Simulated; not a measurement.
**Hf2CS2 MXene bilayer (AA) in a perpendicular field**

Aim: how the Hf2CS2 MXene bilayer (AA) screens a field along its normal, and what the field does to its bands. A positive field points along +c.

Method: plane-wave DFT, PBE-D3(BJ), built-in PAW, in the first sound run; inputs show where later runs differ.

## Step 1: The starting structure

The cell holds 10 atoms: 4 S, 4 Hf and 2 C. Its edges and angles: a = 3.289 Å, b = 3.289 Å, c = 61.841 Å, α = 90.0°, β = 90.0°, γ = 120.0°. Regions: layer 1: Hf2CS2 MXene, 5 atoms (2 S, 2 Hf and 1 C); layer 2: Hf2CS2 MXene, 5 atoms (2 S, 2 Hf and 1 C). Vacuum lies along c.

## Step 2: Relaxing the slab

The starting cell is a guess, so the in-plane lattice and the atoms are relaxed first, with the slab cut off from its images along the normal.

The input, input.yaml:

```yaml
crystal:
  lattice:
    - [3.289, 0.0, 0.0]
    - [-1.6445, 2.848357553, 0.0]
    - [0.0, 0.0, 61.8405970594]
  atoms:
    - { symbol: S, position: [0.3333333333, 0.6666666667, 0.3751580855] }
    - { symbol: Hf, position: [0.6666666667, 0.3333333333, 0.4044656533] }
    - { symbol: C, position: [0.0, 0.0, 0.4254510874] }
    - { symbol: Hf, position: [0.3333333333, 0.6666666667, 0.4464365215] }
    - { symbol: S, position: [0.6666666667, 0.3333333333, 0.4757440893] }
    - { symbol: S, position: [0.3333333333, 0.6666666667, 0.5242559107] }
    - { symbol: Hf, position: [0.6666666667, 0.3333333333, 0.5535634785] }
    - { symbol: C, position: [0.0, 0.0, 0.5745489126] }
    - { symbol: Hf, position: [0.3333333333, 0.6666666667, 0.5955343467] }
    - { symbol: S, position: [0.6666666667, 0.3333333333, 0.6248419145] }
  periodic: [true, true, false]
kpoints:
  mp_grid: { grid: [12, 12, 1] }
hamiltonian:
  xc: pbe
  dispersion: d3bj
scf:
  occupations: { method: fermi_dirac, width: 0.05 }
  convergence: { dr2_threshold: 1.0e-09 }
relax:
  f_tol: 0.004
  max_steps: 90
  cell: {}
output:
  write_potential: true
  write_density: true
  volumetric_format: npy
```

Launch:

```bash
$ dft run input.yaml --threads 4 --pin off --max-ram 6144MiB --backend cpu --events-out ev --progress --plain --runs-dir out
```

Numbers of over 12 decimals in the logs are rounded to 6 here.

The log of the run:

```text
Warning: relax.cell: scf.convergence.dr2_threshold = 1e-9 eV is looser than the 1.54506018425e-10 eV advised for a relaxation that steers and ends on the stress (1e-10 eV for each atom of the cell: 10, times the square of relax.cell.stress_2d_tol = 0.05 N/m over 25.4 Å (the atoms' height at the walk's start and 5 Å past either face), 1.965e-2 GPa, over a crystal's default 0.05). What an SCF threshold leaves in a stress goes as its square root, and in the free energy as the threshold itself, and one threshold admits the most on a small cell: [figures from the program's tests cut] Set scf.convergence.dr2_threshold to 1.54506018425e-10 eV or tighter. [rest of the remark cut]
Engine: dft, x86_64-unknown-linux-gnu
Pseudopotentials: kind: paw
Pseudopotential: S, paw, valence charge 6, recommended cutoff 420 eV (normal), S.paw
Pseudopotential: Hf, paw, valence charge 26, recommended cutoff 420 eV (normal), Hf.paw
Pseudopotential: C, paw, valence charge 4, recommended cutoff 420 eV (normal), C.paw
Functional definition: PBE
  parameter kappa = 0.804
  parameter beta = 0.066725
  exchange = pbe_x(kappa = kappa, mu = beta*pi^2/3)
  correlation = pbe_c(beta = beta)
Crystal: 10 atoms, lattice volume = 579.338 Å³
Basis set: ecut = 420 eV, 11523 PW (Γ), exchange–correlation on 48×48×864 points (8 copies of the dense FFT grid, shifted against one another)
Bands: 82, of which v1, the nominal top of the filled ones, is band 68 counted from 1 (67 counted from 0)
Symmetry: 12 space group operations
Space group: P-3m1 (ITA 164), of the structure as read, at distance tolerance 8.3e-5 Å
k-points: 19 of 144
Non-local potential: S, projectors of the file, l = 0: 2, l = 1: 2, l = 2: 2
Non-local potential: Hf, projectors of the file, l = 0: 3, l = 1: 2, l = 2: 2, l = 3: 3
Non-local potential: C, projectors of the file, l = 0: 2, l = 1: 2, l = 2: 1
PAW form: soft (Blöchl's): semilocal exchange-correlation on the pseudo side does not see the compensation charge
PAW one-centre angular grid: S, 110 points (default); XC on 64 Gauss nodes
PAW one-centre angular grid: Hf, 590 points (default); XC on 64 Gauss nodes
PAW one-centre angular grid: C, 110 points (default); XC on 64 Gauss nodes
Initial density: superposition of atomic densities (neutral atoms: chi_scale 0, normalization atom), corrected by the library's trained network
Initial wavefunctions: pseudopotential atomic-orbital guess
Functional: x = pbe(κ = 0.804, μ = 0.219515), c = pbe(β = 0.066725)
SCF iter   1: F=—  HF=-67009.670771 eV  |F-HF|=—  |Δ(HF+E_count)|=         —  Δρ=2.18e-3  dr2=7.22e-2  ethr=1.77e-3  ⟨swp⟩=11.0  Hψ=9231  notcnv=0  defer=63
preconditioner: auto → LDOS  [metal: Δε(μ)=0.014 eV  Ē_g=16.171 eV  σ=0.050 eV  W_gap=0.07  n_scr=42 (ndim 8)  ℏωp=17.5 eV  f_vac=0.698  D(μ)=4.11/eV (n_scr^D=22)  β→1.0]
SCF iter   2: F=—  HF=-67009.671107 eV  |F-HF|=—  |Δ(HF+E_count)|=   3.36e-4  Δρ=1.79e-3  dr2=3.37e-2  ethr=5.31e-5  ⟨swp⟩=4.3  Hψ=4621  notcnv=0  defer=152
SCF iter   3: F=—  HF=-67009.664225 eV  |F-HF|=—  |Δ(HF+E_count)|=   6.88e-3  Δρ=4.37e-4  dr2=2.56e-3  ethr=2.48e-5  ⟨swp⟩=2.5  Hψ=2975  notcnv=0  defer=152
SCF iter   4: F=—  HF=-67009.663714 eV  |F-HF|=—  |Δ(HF+E_count)|=   5.11e-4  Δρ=9.00e-5  dr2=1.20e-4  ethr=1.88e-6  ⟨swp⟩=4.6  Hψ=4460  notcnv=0  defer=152
SCF iter   5: F=—  HF=-67009.663734 eV  |F-HF|=—  |Δ(HF+E_count)|=   2.01e-5  Δρ=3.53e-5  dr2=6.78e-6  ethr=8.81e-8  ⟨swp⟩=2.9  Hψ=3368  notcnv=0  defer=152
SCF iter   6: F=—  HF=-67009.663737 eV  |F-HF|=—  |Δ(HF+E_count)|=   2.74e-6  Δρ=1.29e-5  dr2=6.12e-7  ethr=4.99e-9  ⟨swp⟩=3.6  Hψ=4144  notcnv=0  defer=152
SCF iter   7: F=—  HF=-67009.663738 eV  |F-HF|=—  |Δ(HF+E_count)|=   1.53e-6  Δρ=3.73e-6  dr2=7.33e-8  ethr=4.50e-10  ⟨swp⟩=3.3  Hψ=3579  notcnv=0  defer=152
SCF iter   8: F=—  HF=-67009.663738 eV  |F-HF|=—  |Δ(HF+E_count)|=   1.24e-7  Δρ=9.70e-7  dr2=5.16e-9  ethr=5.39e-11  ⟨swp⟩=3.1  Hψ=3337  notcnv=0  defer=152
SCF iter   9: F=-67009.663739 eV  HF=-67009.663739 eV  |F-HF|=9.30e-9  |Δ(HF+E_count)|=   4.01e-8  Δρ=2.32e-7  dr2=3.36e-10  ethr=1.00e-12  ⟨swp⟩=14.5  Hψ=16929  notcnv=0
SCF 1 converged in 9 iterations: F = -67009.663739 eV  dr2 = 3.36e-10
  greatest PAW one-centre occupation: 0.998 electrons in one spin orbital (limit 2), on the Hf atom at site 8 (counted from 0), in its partial waves of l = 0
relax step   1: F+E_penalty+E_count = -67009.66373851 eV  Δ(F+E_penalty+E_count) = +0.000e0 eV  max|allowed force component| = 2.035e0 eV/Å  Δτ_max = 0.0000 Å  P = +7.382 N/m  Ω = 579.338 Å³  fix = [c, alpha, beta]  reactions: c +0.000 N/m  (9 SCF iters, accepted)
Crystal: 10 atoms, lattice volume = 597.954 Å³
Basis set: ecut = 420 eV, 11835 PW (Γ), exchange–correlation on 48×48×864 points (8 copies of the dense FFT grid, shifted against one another)
Initial density: handed on by an earlier stage of this run
Initial wavefunctions: those handed on with the density
iter 1 solved again at ethr=3.35e-4 eV; its pass at ethr=3.10e-3 eV (dr2=4.56e-1 eV) is discarded
SCF iter   1: F=—  HF=-67010.738381 eV  |F-HF|=—  |Δ(HF+E_count)|=         —  Δρ=6.91e-3  dr2=4.78e-1  ethr=3.35e-4  ⟨swp⟩=4.9  Hψ=10279  notcnv=0  defer=3
preconditioner: auto → LDOS  [metal: Δε(μ)=0.108 eV  Ē_g=16.341 eV  σ=0.050 eV  W_gap=0.49  n_scr=40 (ndim 8)  ℏωp=17.2 eV  f_vac=0.707  D(μ)=1.28/eV (n_scr^D=12)  β→1.0]
SCF iter   2: F=—  HF=-67010.834929 eV  |F-HF|=—  |Δ(HF+E_count)|=   9.65e-2  Δρ=7.80e-3  dr2=8.71e-1  ethr=3.35e-4  ⟨swp⟩=5.7  Hψ=3894  notcnv=0  defer=3
SCF iter   3: F=—  HF=-67010.624523 eV  |F-HF|=—  |Δ(HF+E_count)|=   2.10e-1  Δρ=1.45e-3  dr2=2.88e-2  ethr=3.35e-4  ⟨swp⟩=4.0  Hψ=3188  notcnv=0  defer=133
SCF iter   4: F=—  HF=-67010.620724 eV  |F-HF|=—  |Δ(HF+E_count)|=   3.80e-3  Δρ=4.94e-4  dr2=1.91e-3  ethr=2.12e-5  ⟨swp⟩=3.2  Hψ=3683  notcnv=0  defer=143
SCF iter   5: F=—  HF=-67010.620829 eV  |F-HF|=—  |Δ(HF+E_count)|=   1.05e-4  Δρ=1.31e-4  dr2=1.04e-4  ethr=1.40e-6  ⟨swp⟩=3.1  Hψ=3015  notcnv=0  defer=150
SCF iter   6: F=—  HF=-67010.620822 eV  |F-HF|=—  |Δ(HF+E_count)|=   7.17e-6  Δρ=3.85e-5  dr2=1.07e-5  ethr=7.65e-8  ⟨swp⟩=3.7  Hψ=3647  notcnv=0  defer=150
SCF iter   7: F=—  HF=-67010.620695 eV  |F-HF|=—  |Δ(HF+E_count)|=   1.27e-4  Δρ=1.02e-5  dr2=6.67e-7  ethr=7.88e-9  ⟨swp⟩=3.4  Hψ=3755  notcnv=0  defer=150
SCF iter   8: F=—  HF=-67010.620695 eV  |F-HF|=—  |Δ(HF+E_count)|=   1.90e-7  Δρ=3.25e-6  dr2=6.75e-8  ethr=4.90e-10  ⟨swp⟩=3.1  Hψ=3726  notcnv=0  defer=150
SCF iter   9: F=—  HF=-67010.620695 eV  |F-HF|=—  |Δ(HF+E_count)|=   8.53e-8  Δρ=1.17e-6  dr2=8.42e-9  ethr=4.97e-11  ⟨swp⟩=3.3  Hψ=3259  notcnv=0  defer=150
[...]
relax step   6: F+E_penalty+E_count = -67010.82381648 eV  Δ(F+E_penalty+E_count) = -1.109e-2 eV  max|allowed force component| = 6.768e-2 eV/Å  Δτ_max = 0.1466 Å  P = -0.018 N/m  Ω = 621.373 Å³  energy of the carried Pulay correction = -6.793e-3 eV  fix = [c, alpha, beta]  reactions: c -0.000 N/m  (10 SCF iters, accepted)
relax step   7: F+E_penalty+E_count = -67010.82436781 eV  Δ(F+E_penalty+E_count) = -5.513e-4 eV  max|allowed force component| = 5.476e-2 eV/Å  Δτ_max = 0.0226 Å  P = +0.308 N/m  Ω = 621.785 Å³  energy of the carried Pulay correction = -6.858e-3 eV  fix = [c, alpha, beta]  reactions: c +0.000 N/m  (8 SCF iters, accepted)
relax step   8: F+E_penalty+E_count = -67010.82486424 eV  Δ(F+E_penalty+E_count) = -4.964e-4 eV  max|allowed force component| = 3.450e-3 eV/Å  Δτ_max = 0.0112 Å  P = +0.002 N/m  Ω = 621.835 Å³  energy of the carried Pulay correction = -6.865e-3 eV  fix = [c, alpha, beta]  reactions: c +0.000 N/m  (8 SCF iters, accepted)
relax step   9: F+E_penalty+E_count = -67010.83384426 eV  Δ(F+E_penalty+E_count) = -8.980e-3 eV  max|allowed force component| = 3.482e-3 eV/Å  Δτ_max = 0.0000 Å  P = +0.101 N/m  Ω = 621.835 Å³  fix = [c, alpha, beta]  reactions: c +0.000 N/m  stress off target by 1.01e-1 N/m on what of the cell is left free  SCF on the basis re-selected at this cell (its energy is not comparable with the rows above)  (6 SCF iters)
relax step  10: F+E_penalty+E_count = -67010.83382964 eV  Δ(F+E_penalty+E_count) = +1.463e-5 eV  max|allowed force component| = 3.738e-4 eV/Å  Δτ_max = 0.0022 Å  P = -0.003 N/m  Ω = 622.092 Å³  energy of the carried Pulay correction = -3.654e-5 eV  fix = [c, alpha, beta]  reactions: c -0.000 N/m  (7 SCF iters, accepted)
iter 1 solved again at ethr=1.69e-7 eV; its pass at ethr=3.10e-3 eV (dr2=2.30e-4 eV) is discarded
SCF iter   1: F=—  HF=-67010.834001 eV  |F-HF|=—  |Δ(HF+E_count)|=         —  Δρ=1.79e-6  dr2=3.04e-8  ethr=1.69e-7  ⟨swp⟩=6.5  Hψ=17323  notcnv=0
eigensolver tolerance schedule: the retry pair's looser diagonalisation over-reported the residual by 7569.53 of it (diagonalisation noise at 0.70 of the residual, at the tolerance the schedule requests for it); recorded, not acted on — ethr = c·dr2/N_el stays at c = 1.0e-1
preconditioner: auto → LDOS  [metal: Δε(μ)=0.043 eV  Ē_g=16.279 eV  σ=0.050 eV  W_gap=0.21  n_scr=40 (ndim 8)  ℏωp=16.8 eV  f_vac=0.715  D(μ)=1.62/eV (n_scr^D=12)  β→1.0]
SCF iter   2: F=—  HF=-67010.833858 eV  |F-HF|=—  |Δ(HF+E_count)|=   1.44e-4  Δρ=3.64e-6  dr2=1.88e-7  ethr=2.23e-11  ⟨swp⟩=6.4  Hψ=7325  notcnv=0
SCF iter   3: F=—  HF=-67010.833858 eV  |F-HF|=—  |Δ(HF+E_count)|=   2.69e-8  Δρ=1.16e-6  dr2=1.19e-8  ethr=2.23e-11  ⟨swp⟩=3.4  Hψ=3441  notcnv=0
SCF iter   4: F=—  HF=-67010.833858 eV  |F-HF|=—  |Δ(HF+E_count)|=   2.70e-8  Δρ=8.23e-7  dr2=6.76e-9  ethr=8.75e-12  ⟨swp⟩=1.8  Hψ=2179  notcnv=0
SCF iter   5: F=-67010.833858 eV  HF=-67010.833858 eV  |F-HF|=9.08e-9  |Δ(HF+E_count)|=   1.68e-8  Δρ=1.21e-7  dr2=1.05e-10  ethr=1.00e-12  ⟨swp⟩=15.8  Hψ=16517  notcnv=0
SCF 11 converged in 5 iterations: F = -67010.833858 eV  dr2 = 1.05e-10
relax step  11: F+E_penalty+E_count = -67010.83385793 eV  Δ(F+E_penalty+E_count) = -2.829e-5 eV  max|allowed force component| = 3.764e-4 eV/Å  Δτ_max = 0.0000 Å  P = -0.003 N/m  Ω = 622.092 Å³  fix = [c, alpha, beta]  reactions: c -0.000 N/m  stress off target by 2.96e-3 N/m on what of the cell is left free  SCF on the basis re-selected at this cell (its energy is not comparable with the rows above)  (5 SCF iters)
basis re-selected at this cell: Δ(F+E_penalty+E_count) = -2.829e-5 eV, ΔP = +0.000 N/m vs the last step (what re-selecting the basis moved, of the pressure what is left beyond the Pulay correction that the steps carried, after the strain that the cell walked since its last selection, with what the two solves' SCF thresholds leave and, on support functions, any second-order correction that the steps lacked; it is no m [...]
WARN: The output density's exchange-correlation potential varies sharply where the density is thin. Do not read a vacuum level from v_tot or v_xc, or from such a field of the output density. On a cell that repeats whose density bears no net charge and no dipole along the vacuum's axis use v_es (v_loc + v_h of the components); under efield.dipole_correction with no amplitude use v_es + v_field, which holds any externa [...]
SCF converged after 5 iterations
Free energy (F): -67010.833858 eV
Harris-Foulkes:  -67010.833858 eV  (|F-HF|=9.08e-9)
Internal energy: -67010.820613 eV  (E = F + TS)
E sigma→0 (E₀):  -67010.827236 eV
Entropy (-TS):   -0.013245 eV (-1.324 meV/atom)
Fermi energy:    -6.187926 eV
--- Per-component energies (eV) ---
  E_band       = -2919.989325
  E_kinetic    = 2294.268016
  E_local      = -1707630.750873  (includes V_loc(G=0)·N_el)
  E_nonlocal   = -4807.293155
  E_hartree    = 851549.617336
  E_xc         = -1686.987859
  E_vxc        = -1536.806804  (∫ρ·V_xc dr)
  E_paw        = -30308.818881  (= ΣΔE_a)
  E_vpaw       = 5661.362123  (= ΣTr[D̂ρ^β])
  E_aug_tail   = 0.000014  (compensation charges beyond the density's cutoff)
  E_ewald      = 823582.300612
  E_disp       = -3.155824  (pairwise vdW)
  E_smearing   = -0.013245  (= −TS)
  E_closure    = 0.000000  (closes the sum)
  Σ components = -67010.833858   (vs F -67010.833858, Δ=0.00e0)
--- Forces (eV/Å), atoms counted from 1 ---
  atom   1  S     -0.00000000     0.00000000    -0.00008564
  atom   2  Hf     0.00000000    -0.00000000    -0.00037643
  atom   3  C      0.00000000    -0.00000000    -0.00020834
  atom   4  Hf    -0.00000000     0.00000000     0.00000778
  atom   5  S      0.00000000    -0.00000000    -0.00029749
  atom   6  S     -0.00000000     0.00000000     0.00029749
  atom   7  Hf     0.00000000    -0.00000000    -0.00000778
  atom   8  C     -0.00000000     0.00000000     0.00020834
  atom   9  Hf    -0.00000000     0.00000000     0.00037643
  atom  10  S      0.00000000    -0.00000000     0.00008564
  max |Σ_I F_I| component: 3.70e-17 eV/Å
--- 2D stress c σ (N/m, compression-positive) ---
       -0.002961       0.000000       0.000000
        0.000000      -0.002961       0.000000
        0.000000       0.000000      -0.000000
  P = ½ c Tr σ = -0.0030 N/m
--- Band table (eV; the first three rows and the last of 19) ---
  k-point 0: bands = [... 64 lower, -5.6945, -5.6945, -5.6384, -5.6384, -4.5204, -4.5204, -4.5070, -4.5070, ... 10 higher]
  k-point 1: bands = [... 64 lower, -6.3782, -6.2174, -6.0533, -5.9990, -4.6448, -4.5850, -4.1780, -4.1469, ... 10 higher]
  k-point 2: bands = [... 64 lower, -6.6680, -6.5505, -6.4931, -6.4402, -5.1718, -5.0544, -3.6718, -3.6330, ... 10 higher]
  k-point 18: bands = [... 64 lower, -8.3243, -8.3174, -8.0500, -8.0500, -3.2728, -3.2567, -3.2567, -3.1666, ... 10 higher]
  the weakly bound empty levels are not read free of the cell's end (no_gap_told)
--- Relaxed structure (9 steps of the walk, 8 accepted, 2 SCFs on fresh bases) ---
  F+E_penalty+E_count = -67010.83385793 eV   max|allowed force component| = 3.764e-4 eV/Å   (the final SCF, on the basis selected at the relaxed cell)
  cell:  # Å, volume = 622.0923 Å³
    - [3.408202, 0.0, 0]
    - [-1.704101, 2.951589, 0]
    - [0, 0, 61.8405970594]
  atoms:
    - { symbol: S, position: [0.333333, 0.666667, 0.383358] }
    - { symbol: Hf, position: [0.666667, 0.333333, 0.408604] }
    - { symbol: C, position: [1.0652765423555665e-17, 0, 0.429871] }
    - { symbol: Hf, position: [0.333333, 0.666667, 0.451169] }
    - { symbol: S, position: [0.666667, 0.333333, 0.476320] }
    - { symbol: S, position: [0.333333, 0.666667, 0.523680] }
    - { symbol: Hf, position: [0.666667, 0.333333, 0.548831] }
    - { symbol: C, position: [-1.0652765423555662e-17, 0, 0.570129] }
    - { symbol: Hf, position: [0.333333, 0.666667, 0.591396] }
    - { symbol: S, position: [0.666667, 0.333333, 0.616642] }
```

It took 1.8 min on 4 threads of Intel Xeon 6975P-C (Granite Rapids), shared host; peak memory 2.1 GiB; 7 min of CPU time.

Relaxation path:

```tsv
step	energy less that of the first step (eV)	largest force component (eV/Å)	volume (Å³)
1	0.0000	2.0345	579.34
2	-0.9570	0.8962	597.95
3	-0.7538	1.6210	642.76
4	-1.1301	0.0839	620.21
5	-1.1490	0.0301	621.45
6	-1.1601	0.0677	621.37
7	-1.1606	0.0548	621.79
8	-1.1611	0.0034	621.83
9*	-1.1701	0.0035	621.83
10	-1.1701	0.0004	622.09
11*	-1.1701	0.0004	622.09
```

Relaxation steps marked * repeat the geometry before them on a plane-wave basis chosen anew for their cell, so energy and pressure can jump there. Relaxation step 3 was tried and not accepted.

The run keeps the 12 symmetry operations that it works with, so distortions that break them were not tested.

```tsv
cell as run	before	after	change
a (Å)	3.289	3.408	+3.6 %
b (Å)	3.289	3.408	+3.6 %
```

The atoms that moved most (Å, along periodic axes as changes of fractional coordinates times the final cell, across vacuum about the mean position):

```tsv
atom	dx	dy	dz	length
S1	0.000	0.000	0.507	0.507
S10	0.000	0.000	-0.507	0.507
Hf7	0.000	0.000	-0.293	0.293
Hf4	0.000	0.000	0.293	0.293
C3	0.000	0.000	0.273	0.273
C8	0.000	0.000	-0.273	0.273
Hf2	0.000	0.000	0.256	0.256
Hf9	0.000	0.000	-0.256	0.256
```

This step gave:

| Item | Value |
| --- | --- |
| energy at zero smearing | -67010.8272 eV |

The lattice constant a goes from 3.289 to 3.408 Å.

[end of part 1 of 3]

[Logs are printed without paths, hosts, clocks, repeated set-up lines and the standing remarks that a program may print on its own settings, such as how far it seeks lower states.]

[Hosts, paths, dates, database ids (printed as entryN), source tags and the programs' standing remarks are cut or masked in the printed files.]

[Maps of the electrostatic potential energy from the program leave out the sawtooth potential of an applied field or a dipole correction, so their vacuum need not be flat; planar profiles and work functions include it.]
